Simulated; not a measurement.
Records of electronic-structure calculations.

```json
{"subject": "Quasiparticle gap of CF/CF (chair multilayer)", "lattice_ang": [[2.5775, 0.0, -0.0], [-1.2888, 2.2322, 0.0], [-0.0, 0.0, 45.6]], "atoms": [["C", 0.3333, 0.6667, 0.4411], ["C", 0.6667, 0.3333, 0.4303], ["F", 0.3333, 0.6667, 0.471], ["F", 0.6667, 0.3333, 0.4004], ["C", 0.3333, 0.6667, 0.5697], ["C", 0.6667, 0.3333, 0.5589], ["F", 0.3333, 0.6667, 0.5996], ["F", 0.6667, 0.3333, 0.529]], "method": "DFT, PBEsol-D3(BJ), plane waves, PAW; PAW set soft_1 (and 2 further levels or steps)", "program": "unnamed code", "settings_of_one_run": "cutoff 420 eV, 9×9×1 k-mesh, smearing width 0.02 eV, PAW set soft 1", "cost": "3 runs, 28 s in all on 8 threads of Arm Neoverse V1, shared host (the runs of this entry)", "notes": "Values taken over the cell’s volume include its vacuum. The program’s warnings: xc potential rough in thin density. The start is a generated structure, not a measured one. The mesh in the plane is coarse for a sheet; gap and any exciton binding can still move on denser ones.", "results": {"pbesol_gap": "2.95 eV, direct", "g0w0_gap_on_the_mesh": "6.30 eV, from k = Γ to k = Γ", "gw_settings": "6×6×1 mesh, 191 empty bands, screening to 50 eV, PAW set soft_1 files", "known_limits": "not at the basis limit; coarse mesh for a sheet"}}
```

```json
{"subject": "Quasiparticle gap of CF/CF/CF (chair multilayer)", "lattice_ang": [[2.5774, 0.0, -0.0], [-1.2887, 2.2321, 0.0], [-0.0, 0.0, 57.6]], "atoms": [["C", 0.3333, 0.6667, 0.4025], ["C", 0.6667, 0.3333, 0.394], ["F", 0.3333, 0.6667, 0.4262], ["F", 0.6667, 0.3333, 0.3703], ["C", 0.3333, 0.6667, 0.5043], ["C", 0.6667, 0.3333, 0.4957], ["F", 0.3333, 0.6667, 0.5279], ["F", 0.6667, 0.3333, 0.4721], ["C", 0.3333, 0.6667, 0.606], ["C", 0.6667, 0.3333, 0.5975], ["F", 0.3333, 0.6667, 0.6297], ["F", 0.6667, 0.3333, 0.5738]], "method": "DFT, PBEsol-D3(BJ), plane waves, PAW; PAW set soft_1 (and 2 further levels or steps)", "program": "unnamed code", "settings_of_one_run": "cutoff 420 eV, 9×9×1 k-mesh, smearing width 0.02 eV, PAW set soft 1", "cost": "3 runs, 66 s in all on 8 threads of Arm Neoverse V1, shared host (the runs of this entry)", "notes": "Values taken over the cell’s volume include its vacuum. The start is a generated structure, not a measured one. The mesh in the plane is coarse for a sheet; gap and any exciton binding can still move on denser ones.", "results": {"pbesol_gap": "2.90 eV, direct", "g0w0_gap_on_the_mesh": "6.10 eV, from k = Γ to k = Γ", "gw_settings": "6×6×1 mesh, 245 empty bands, screening to 50 eV, PAW set soft_1 files", "known_limits": "not at the basis limit; coarse mesh for a sheet"}}
```

[Paths, hosts, dates, memory and timing lines, banners, echoed tables and standing remarks are left out of the program output.]

[Logs are printed without paths, hosts, clocks, repeated set-up lines and the standing remarks that a program may print on its own settings, such as how far it seeks lower states.]

[Runs of the session that timed out or met a known fault of the program may be left out.]

[Cells called generated may have been cut or substituted from an entry of the Crystallography Open Database or the Materials Project.]

[Hosts, paths, dates, database ids (printed as entryN), source tags and the programs' standing remarks are cut or masked in the printed files.]
